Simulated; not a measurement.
Records of electronic-structure calculations. Some values are withheld and marked by numbers in brackets.

```json
{"subject": "The perfect Pt wire along [100], 4 atoms a period", "lattice_ang": [[8.785, 0.0, 0.0], [0.0, 8.785, 0.0], [0.0, 0.0, 3.8206]], "atoms": [["Pt", 0.3949, 0.3949, 0.0], ["Pt", 0.6051, 0.6051, 0.0], ["Pt", 0.3949, 0.6051, 0.5], ["Pt", 0.6051, 0.3949, 0.5]], "method": "DFT PBE, plane waves, PAW; relaxation of a wire's period; PAW set soft_1 (and 1 further level or step)", "program": "unnamed code", "settings_of_one_run": "cutoff 420 eV, 1×1×21 k-mesh, Fermi-Dirac occupations, smearing width 0.05 eV, PAW set soft 1", "cost": "2 runs, 19 s in all on 4 threads of Arm Neoverse V2, shared host (the runs of this entry)", "notes": "Values taken over the cell’s volume include its vacuum. Spin-orbit coupling is left out. Spin-orbit coupling is left out, which matters for the bands of heavy atoms.", "results": {"cell_length_pbe": "3.821 Å", "ballistic_conductance_by_band_crossings_a_lower_bound_pbe": "[1]"}}
```

**Question.** What are the withheld values?

[1] ballistic conductance by band crossings, a lower bound, PBE (Pt wire along [100], 4 atoms a period): 4 G₀. Under PBE the cell's length is 3.82 Å, and the bands cross the Fermi level 4 times between Γ and Z, which gives a perfect wire at least 4 G₀ (opposite crossings within one step of the path cancel in such a count).

[Logs are printed without paths, hosts, clocks, repeated set-up lines and the standing remarks that a program may print on its own settings, such as how far it seeks lower states.]

[Hosts, paths, dates, database ids (printed as entryN), source tags and the programs' standing remarks are cut or masked in the printed files.]
